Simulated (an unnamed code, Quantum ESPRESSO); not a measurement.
# STM maps of silicene, 3×3 cell, one Si replaced by P, part 3 of 5

What would a tunnelling microscope show on silicene, 3×3 cell, one Si replaced by P at either bias?

Quantum ESPRESSO 7.5; plane-wave DFT, PBE, GBRV ultrasoft pseudopotentials; geometry and cross-check by the unnamed code with PAW datasets.

So far. Step 2 (Relaxation with the unnamed code): The relaxation lowers the energy by 4 meV an atom. Step 4 (Electrostatic potential): A straight line through the vacuum has a slope of 2 meV/Å; the tail of the density may enter that fit.

**5. Non-self-consistent run on a denser mesh**

An energy window needs more k-points and empty bands than the ground state, and tightly converged tails in the vacuum.

nscf.in

```
&control
  prefix = 'nscf'
  outdir = './out'
  pseudo_dir = './pseudo'
  calculation = 'nscf'
/
&system
  ibrav = 0
  nat = 18
  ntyp = 2
  ecutwfc = 40
  ecutrho = 200
  occupations = 'smearing'
  smearing = 'gaussian'
  degauss = 0.01
  nbnd = 53
  nspin = 2
  starting_magnetization(2) = 0.17
/
&electrons
  conv_thr = 1e-09
  mixing_beta = 0.4
  electron_maxstep = 120
  mixing_mode = 'local-TF'
  diago_full_acc = .true.
/
ATOMIC_SPECIES
  Si  28.0850  si_pbe_v1.uspp.F.UPF
  P   30.9738  p_pbe_v1.5.uspp.F.UPF
CELL_PARAMETERS angstrom
  11.60999999997845 0.00000000000000 0.00000000000000
  -5.80499999998922 10.05455493791867 0.00000000000000
  0.00000000000000 0.00000000000000 15.45000000000000
ATOMIC_POSITIONS crystal
  Si  0.219930028968 0.113403304365 0.482410149772
  Si  0.219930028968 0.439860057937 0.482410149772
  Si  0.221890190466 0.777611761900 0.482998055153
  Si  0.555721571434 0.111443142867 0.482998055153
  Si  0.555824664468 0.444578998901 0.484924181573
  Si  0.555721571434 0.777611761900 0.482998055153
  Si  0.893473275397 0.113403304365 0.482410149772
  Si  0.888754334433 0.444578998901 0.484924181573
  Si  0.888754334433 0.777508668866 0.484924181573
  P   0.111111111111 0.222222222222 0.524432083634
  Si  0.111040162247 0.553985716444 0.516026365135
  Si  0.111040162247 0.890387779136 0.516026365135
  Si  0.442945554197 0.222293171086 0.516026365135
  Si  0.442945554197 0.553985716444 0.516026365135
  Si  0.444444444444 0.888888888889 0.512661213659
  Si  0.779347616889 0.222293171086 0.516026365135
  Si  0.777777777778 0.555555555556 0.515751352403
  Si  0.779347616889 0.890387779136 0.516026365135
K_POINTS automatic
  5 5 1 0 0 0
```

The run is started by

```
cp -r out/scf.save out/nscf.save
cp out/scf.xml out/nscf.xml
OMP_NUM_THREADS=1 mpirun -n 4 pw.x -nk 1 -in nscf.in > nscf.out
```

Output:

```text
[banner, memory and clock lines left out]
Program PWSCF v.7.5 starts
[citation notice left out]

[...]
Message from routine setup:
[...]
bravais-lattice index     =            0
     lattice parameter (alat)  =      21.9397  a.u.
     unit-cell volume          =   12170.8289 (a.u.)^3
     number of atoms/cell      =           18
     number of atomic types    =            2
     number of electrons       =        73.00
     number of Kohn-Sham states=           53
     kinetic-energy cutoff     =      40.0000  Ry
     charge density cutoff     =     200.0000  Ry
     Exchange-correlation=  SLA  PW   PBX  PBC
                           (   1   4   3   4   0   0   0)

[...]
PseudoPot. # 1 for Si read from file:
     ./pseudo/si_pbe_v1.uspp.F.UPF
     Pseudo is Ultrasoft + core correction, Zval =  4.0
     Generated by new atomic code, or converted to UPF format
     Using radial grid of  899 points,  6 beta functions with:
                l(1) =   0
                l(2) =   0
                l(3) =   1
                l(4) =   1
                l(5) =   2
                l(6) =   2
     Q(r) pseudized with  8 coefficients,  rinner =    0.900   0.900   0.900
                                                       0.900   0.900

     PseudoPot. # 2 for P  read from file:
     ./pseudo/p_pbe_v1.5.uspp.F.UPF
     Pseudo is Ultrasoft + core correction, Zval =  5.0
     Generated by new atomic code, or converted to UPF format
     Using radial grid of  903 points,  6 beta functions with:
                l(1) =   0
                l(2) =   0
                l(3) =   1
                l(4) =   1
                l(5) =   2
                l(6) =   2
     Q(r) pseudized with  8 coefficients,  rinner =    1.300   1.300   1.300
                                                       1.300   1.300

     atomic species   valence    mass     pseudopotential
     Si                4.00    28.08500     Si( 1.00)
     P                 5.00    30.97380     P ( 1.00)

     Starting magnetic structure
     atomic species   magnetization
     Si              0.000
     P               0.170

      6 Sym. Ops. (no inversion) found ( 4 have fractional translation)

[...]
number of k points=     5  Gaussian smearing, width (Ry)=  0.0100
[...]
Dense  grid:   581639 G-vectors     FFT dimensions: ( 108, 108, 135)

     Smooth grid:   416073 G-vectors     FFT dimensions: (  90,  90, 120)

     Generating pointlists ...
     new r_m :   0.0811 (alat units)  1.7788 (a.u.) for type    1
     new r_m :   0.0811 (alat units)  1.7793 (a.u.) for type    2

     The potential is recalculated from file :
     ./out/nscf.save/charge-density

     negative rho (up, down):  3.019E-03 3.018E-03
     Starting wfcs are   72 randomized atomic wfcs

     Band Structure Calculation
     Davidson diagonalization with overlap
     c_bands:  1 eigenvalues not converged
     c_bands:  1 eigenvalues not converged

     ethr =  1.37E-12,  avg # of iterations = 95.6

     End of band structure calculation

 ------ SPIN UP ------------

          k = 0.0000 0.0000 0.0000 ( 52007 PWs)   bands (ev):

   -14.4351 -13.0784 -12.2502 -12.2502 -12.1473 -12.1433 -12.1433 -10.6768
   -10.2778 -10.2778 -10.1643  -8.5229  -8.2920  -8.2920  -8.0174  -8.0174
    -7.9842  -6.9306  -6.9306  -5.8490  -5.2444  -5.2444  -4.9465  -4.7574
    -4.7061  -4.7061  -4.6624  -4.3463  -4.3463  -4.2672  -4.2672  -4.2510
    -3.6909  -3.6909  -2.7988  -2.4594  -2.4594  -2.4003  -1.6016  -1.2937
    -1.2937  -1.2554  -1.0615  -1.0615  -0.8359  -0.6154  -0.4787  -0.4787
    -0.4168  -0.4168  -0.3688   0.0770   0.5083

          k = 0.0000 0.2309 0.0000 ( 51960 PWs)   bands (ev):

   -14.4296 -13.0849 -12.5134 -12.3911 -12.1289 -11.9149 -11.7336 -10.9584
   -10.6858  -9.9945  -9.7876  -9.0669  -8.6272  -8.5936  -7.8151  -7.7220
    -7.2417  -6.7802  -6.7718  -5.8377  -5.4395  -5.3572  -5.0021  -4.9829
    -4.9078  -4.8345  -4.5892  -4.5874  -4.4546  -4.2218  -4.0882  -4.0392
    -3.8755  -3.7787  -3.0689  -2.8623  -2.2136  -2.0254  -1.5579  -1.3738
    -1.1477  -1.0704  -1.0230  -0.8296  -0.7441  -0.5977  -0.5718  -0.3492
    -0.2569  -0.1398   0.0386   0.1414   0.5170

[...]
the Fermi energy is    -2.1157 ev
     (compare with:    -2.0898 eV, computed in scf)

[...]
```

Read from the output:

* Fermi energy: -2.116 eV

**6. Image for the window -1 to 0 eV**

plot_num = 10 sums |ψ|² between emin and emax. In the Tersoff-Hamann picture the current is taken as proportional to this sum, best at low bias; filled states show at negative sample bias.

ildos0.in

```
&inputpp
  prefix = 'nscf'
  outdir = './out'
  filplot = 'ildos0.dat'
  plot_num = 10
  emin = -3.1157
  emax = -2.1157
/
```

The run is started by

```
OMP_NUM_THREADS=1 mpirun -n 4 pp.x -in ildos0.in > ildos0.out
```

Output:

```text
[banner, memory and clock lines left out]
Program POST-PROC v.7.5 starts

          URL

     ./out/nscf.save/

     IMPORTANT: XC functional enforced from input :
     Exchange-correlation= PBE
                           (   1   4   3   4   0   0   0)
     Any further DFT definition will be discarded
     Please, verify this is what you really want

     negative rho (up, down):  3.019E-03 3.018E-03

     Calling punch_plot, plot_num =  10
     Writing data to file  ildos0.dat
     Message from routine chdens:
     namelist plot not found or invalid, exiting
```

Numbers from this step:

| Property | Result |
| --- | --- |
| decay constant κ of the states from -1 to 0 eV (the density falls as exp(−2κz)) | 1.441 Å⁻¹ |

Window -1 to 0 eV. The planar mean of the window's density by height over the top atom:

| height over the top atom (Å) | planar mean of the window's density (e/Å³) |
| --- | --- |
| 1.50 | 0.00165 |
| 1.70 | 0.00101 |
| 1.90 | 6.0e-4 |
| 2.10 | 3.5e-4 |
| 2.30 | 2.1e-4 |
| 2.50 | 1.2e-4 |
| 2.70 | 6.8e-5 |
| 2.90 | 3.8e-5 |
| 3.10 | 2.2e-5 |
| 3.30 | 1.2e-5 |
| 3.50 | 6.9e-6 |
| 3.70 | 3.9e-6 |
| 3.90 | 2.2e-6 |
| 4.10 | 1.2e-6 |
| 4.30 | 5.9e-7 |
| 4.50 | 2.9e-7 |
| 4.70 | 1.8e-7 |
| 4.90 | 1.5e-7 |

Density over a1 and a2. Window -1 to 0 eV about the Fermi level; constant height, 2.5 Å over the top atom.

Values in units of 1e-4 e/Å³, 12 rows by 16 columns, each cell a mean:
```
0.8 1.8 2.3 1.6 0.5 0.4 1.1 2.0 1.6 0.7 0.3 0.9 2.1 2.2 1.3 0.5
1.7 2.3 2.1 1.3 0.9 1.3 2.0 2.2 1.5 0.9 1.1 1.9 2.4 1.9 1.2 1.0
1.0 1.1 1.1 1.1 1.1 1.0 1.1 1.1 1.1 1.1 1.0 1.1 1.1 1.1 1.1 1.1
0.2 0.5 1.1 1.2 0.6 0.2 0.4 0.9 1.2 0.8 0.3 0.3 0.9 1.4 1.2 0.5
0.6 1.5 2.1 1.5 0.6 0.5 1.3 2.1 1.7 0.7 0.4 1.2 2.4 2.5 1.4 0.5
1.6 2.4 2.3 1.5 1.1 1.5 2.3 2.4 1.5 1.0 1.3 2.4 3.0 2.3 1.3 1.0
1.2 1.3 1.1 1.0 1.0 1.2 1.3 1.2 1.2 1.1 1.2 1.5 1.4 1.3 1.1 1.1
0.3 0.4 0.7 0.8 0.4 0.3 0.5 1.1 1.3 0.8 0.4 0.3 0.8 1.2 1.1 0.6
0.4 1.4 2.1 1.2 0.3 0.5 1.4 2.2 1.7 0.7 0.4 0.8 1.9 2.1 1.3 0.4
1.3 2.4 2.1 0.9 0.7 1.5 2.3 2.4 1.5 1.0 1.1 1.8 2.5 2.1 1.1 0.6
0.8 0.9 0.8 0.9 1.1 1.3 1.2 1.1 1.1 1.1 1.0 1.2 1.3 1.3 1.0 0.7
0.2 0.5 1.1 1.3 0.8 0.3 0.4 0.9 1.2 0.8 0.3 0.3 1.0 1.4 1.1 0.4
```
Columns: a1 from 0 to 0.972; rows upwards: a2 from 0 to 0.972.

Density of the states in the window in the ca plane at fractional y = 0.222, with atoms of P and Si within 0.2 Å of it.

Ten steps, logarithmic in the rise over the least value, from '0' (0.00 × 1e-2 Å⁻³) to '9' (3.94 × 1e-2 Å⁻³), each cell a mean:
```
00000000000000113455532343321000000000000000
00000000000000123456532444321000000000000000
00000000000000123456532566532100000000000000
00000000000000013456653677653110000000000000
00000000000000012456756788754210000000000000
00000000000000012356756878753210000000000000
00000000000000012356652577653100000000000000
00000000000000012355532565432100000000000000
00000000000000013455532454321000000000000000
00000000000000013455522444321000000000000000
00000000000000012455532455432100000000000000
00000000000000012355643577643100000000000000
00000000000000012356755778753210000000000000
00000000000000012456767888764210000000000000
00000000000000012456653688653210000000000000
00000000000000123456532566542100000000000000
00000000000000123456532454321000000000000000
00000000000000123456532343321000000000000000
00000000000000012345542344431100000000000000
00000000000000001235664477653100000000000000
00000000000000000135776789864210000000000000
00000000000000000135786889864210000000000000
00000000000000001235664578753200000000000000
00000000000000012345543355432100000000000000
```
Columns run along c (15.4 Å), rows up along a (11.6 Å). Atoms in or near the plane, at fractional coordinates: P at (0.52, 0.11), Si at (0.52, 0.44), Si at (0.52, 0.78).

Shared out to the nearest atoms, the density of the states in the window (by size) has 95 % on Si; its largest share on one atom is 6 % (Si7), and it takes 15 of the 18 atoms to pass 80 %.

**7. Image for the window 0 to 1 eV**

ildos1.in

```
&inputpp
  prefix = 'nscf'
  outdir = './out'
  filplot = 'ildos1.dat'
  plot_num = 10
  emin = -2.1157
  emax = -1.1157
/
```

The run is started by

```
OMP_NUM_THREADS=1 mpirun -n 4 pp.x -in ildos1.in > ildos1.out
```

This step gave:

```
corrugation, 0 to 1 eV, current set at 2.5 Å                                   : 0.7411 Å
corrugation, 0 to 1 eV, current set at 3.5 Å                                   : 0.9306 Å
decay constant κ of the states from 0 to 1 eV (the density falls as exp(−2κz)) : 1.304 Å⁻¹
```

Window 0 to 1 eV. Table of planar mean of the window's density by height over the top atom:

| height over the top atom (Å) | planar mean of the window's density (e/Å³) |
| --- | --- |
| 1.50 | 0.00619 |
| 1.70 | 0.00386 |
| 1.90 | 0.00237 |
| 2.10 | 0.00144 |
| 2.30 | 8.7e-4 |
| 2.50 | 5.2e-4 |
| 2.70 | 3.1e-4 |
| 2.90 | 1.8e-4 |
| 3.10 | 1.1e-4 |
| 3.30 | 6.5e-5 |
| 3.50 | 3.9e-5 |
| 3.70 | 2.3e-5 |
| 3.90 | 1.4e-5 |
| 4.10 | 8.0e-6 |
| 4.30 | 4.6e-6 |
| 4.50 | 2.6e-6 |
| 4.70 | 1.7e-6 |
| 4.90 | 1.2e-6 |

Density over a1 and a2. Window 0 to 1 eV about the Fermi level; constant height, 2.5 Å over the top atom.

Ten even steps from '_' (0.17 × 1e-3 e/Å³) to '@' (1.33 × 1e-3 e/Å³), each cell a mean:
```
..::--==++**++==--..______..::----====--::....____..::--++****++--::....
::--++##@@%%##++--..____..::--++****++--::..____..--++##%%%%##++--::....
--++%%@@@@%%**--..____..::--++****++==::..____..::++##@@@@%%**==::......
==**######++--..______..::--======--::..______..--++######++--::..__..::
--==++==--::..________....::::::::..________..::--==++====::..______..::
::::::::....____________........__________......::::::::......____......
......::::::::::....__________......::::::::................::..........
..::::--==++++==::..________..::--==++==----::........::--====--::::....
::--++##%%%%##++--..____..::==**%%%%%%**==--......::--++****++==--::....
--++##@@@@%%**==::______::==**%%@@@@##++--::....::--++####**++--::....::
==**%%%%%%**==::______..--++##%%%%##++--........::==++****++--::......::
--==++++==::..________..--==++++==--....____....::--==----::..______..::
::::::::....________....::::::::....________......::::::......______....
......................................::::................::::..........
....::::----------::..........::--======--::::......::--========--::....
..::--++******++--::......::--++##%%##**==--::..::--==**##%%##++==::....
::==**%%@@%%##++--::....::==**%%@@@@%%++--::....::==##@@@@@@##++--::....
--++##%%%%**==::..__....--++##%%%%##++--......::--++##%%%%##++--........
--==++**++--::..______..::==++**++--::..______..--==++++++--::..______..
::------::..____________..::::::....__________..::::::::..____________..
..::..........____________......________________....____________........
......::::::::::....__________..............__________....::::::::::....
```
Columns: a1 from 0 to 0.972; rows upwards: a2 from 0 to 0.972.

Tip height over the top atom over a1 and a2. Window 0 to 1 eV about the Fermi level; constant current, set by the mean density at 2.5 Å.

Ten even steps from '0' (2.12 Å) to '9' (2.84 Å), each cell a mean:
```
235678765310023566654310024677876431
367899875311246777764211257899976322
579999863112357777643112578999864213
688887531012456665421013678987642124
677654210012345432100023567764321124
444432111011222111111123444432211223
223344443210001123444333222233333322
234667765310013467776532223456654322
467899875300146899986532346778765322
679999863101468999875322467888754223
689998631002578998753223567877542224
567764310013567765321123456654321124
444432100123444432211222344332211122
223222222222222223343322222233433211
223456655432223456766532234567765422
346788876432346789886533356889876432
468999875323468999976433578999875323
578998753123578998753223678998753213
577776420013567776421123577775320013
455542100001344432100012344421000013
333322211000111111111111111000112222
223344443200001223333210000124444432
```
Columns: a1 from 0 to 0.972; rows upwards: a2 from 0 to 0.972.

Density over a1 and a2. Window 0 to 1 eV about the Fermi level; constant height, 3.5 Å over the top atom.

Values in units of 1e-5 e/Å³, 12 rows by 16 columns, each cell a mean:
```
4.0 5.9 6.7 4.8 2.7 2.6 3.5 4.2 3.7 3.0 2.5 3.7 6.0 6.6 4.7 3.5
5.4 7.9 6.7 3.7 1.7 2.4 4.4 4.8 2.9 1.7 2.9 6.0 8.0 6.1 3.2 2.6
5.1 5.1 3.3 1.5 1.5 2.5 3.3 2.4 1.6 1.6 3.3 5.2 4.7 2.9 2.0 2.6
3.7 3.6 3.3 2.9 2.2 2.4 2.5 2.7 3.0 3.2 3.6 3.6 2.9 2.5 2.6 3.1
4.4 6.3 6.8 4.8 2.6 2.5 4.4 6.7 6.4 4.6 3.5 3.7 5.0 5.0 3.8 3.4
5.6 7.8 6.6 3.3 1.7 3.6 6.9 7.6 5.3 2.7 2.6 4.7 5.9 4.4 2.6 2.7
4.6 4.8 3.2 1.6 2.1 4.0 4.9 3.8 2.3 2.0 2.6 3.7 3.5 2.3 2.0 2.5
3.6 3.9 3.7 3.6 3.6 3.7 3.4 3.2 3.4 3.2 3.3 3.5 3.4 3.4 3.1 3.1
4.5 6.2 7.0 5.8 4.3 4.0 5.2 7.0 6.7 4.6 3.8 5.0 7.0 6.8 4.8 3.9
5.6 7.6 6.9 4.3 2.8 4.1 6.9 7.4 4.8 2.8 3.3 6.1 7.6 5.7 3.2 3.1
4.9 5.1 3.6 1.9 1.6 3.2 4.2 3.3 1.8 1.4 2.8 4.2 3.6 2.0 1.7 3.0
3.9 3.8 3.2 2.6 2.0 2.1 2.4 2.0 2.0 1.9 2.2 2.2 2.3 2.7 3.1 3.7
```
Columns: a1 from 0 to 0.972; rows upwards: a2 from 0 to 0.972.

Tip height over the top atom over a1 and a2. Window 0 to 1 eV about the Fermi level; constant current, set by the mean density at 3.5 Å.

Ten even steps from '_' (3.04 Å) to '@' (3.83 Å), each cell a mean:
```
==++**########****====----++++==++++++++======::--====##**%%######**++++
++**##%%%%@@%%##**==------==++********++==------==**##%%%%@@%%##**++====
**##%%@@@@%%##**==::..--==++****##**++==--::..--**##%%@@@@@@####++======
**%%%%%%%%##++--......::==++******====::__..::==**%%%%%%%%##**++::::--++
**######**++--..____..::====++====--..______::==**######**++--::..::--++
++**##++====::........----++==--::..::__..--==++****++++====::..::--====
++++**++++++++==------------------====++==++++**++++++========--======++
++++##**######****====----====++**######******++++++==++++++++++++++++++
++**##%%@@%%####**----::--++**##%%%%@@%%##**++++==++++****##****++++==++
**##%%@@@@@@##**++::..::++**##@@@@@@%%##**++======****######**++======++
**%%%%%%%%##**++::....==**####%%%%%%##**==------==****##****++==------++
**########++==::__..::==**######****==--....::--==++++**++==--......====
++******++==::::..::==++****++++====::::::::====++++++++====::::..::====
==++**++==++==++==++++++**++++========++======++++++++====++==========++
++++****####**####****++++++++****##**####**++++++++++****##******++==++
****%%%%##%%%%%%%%************####%%%%%%##**********##%%%%%%####********
####%%@@@@@@%%####++++++**####%%@@@@@@##**++==++**##%%@@@@@@%%##**++++++
**%%%%@@@@%%##**++======**##%%%%%%%%##**==----==**%%%%@@%%%%****======++
**##%%%%####++++::::::==****####****==::....::==****####****==::::::==++
######**##++::::__....--==++++++==::::______::--==++++++==::..__..::==++
******++====--::......::--==----::........::..----==--::....::::--====++
++++**++++++++++==--------::------------------::--::----==++++++++++****
```
Columns: a1 from 0 to 0.972; rows upwards: a2 from 0 to 0.972.

(Continued in part 4 of 5.)

[Logs are printed without paths, hosts, clocks, repeated set-up lines and the standing remarks that a program may print on its own settings, such as how far it seeks lower states.]

[Hosts, paths, dates, database ids (printed as entryN), source tags and the programs' standing remarks are cut or masked in the printed files.]

[Maps of the electrostatic potential energy from the unnamed code leave out the sawtooth potential of an applied field or a dipole correction, so their vacuum need not be flat; planar profiles and work functions include it.]
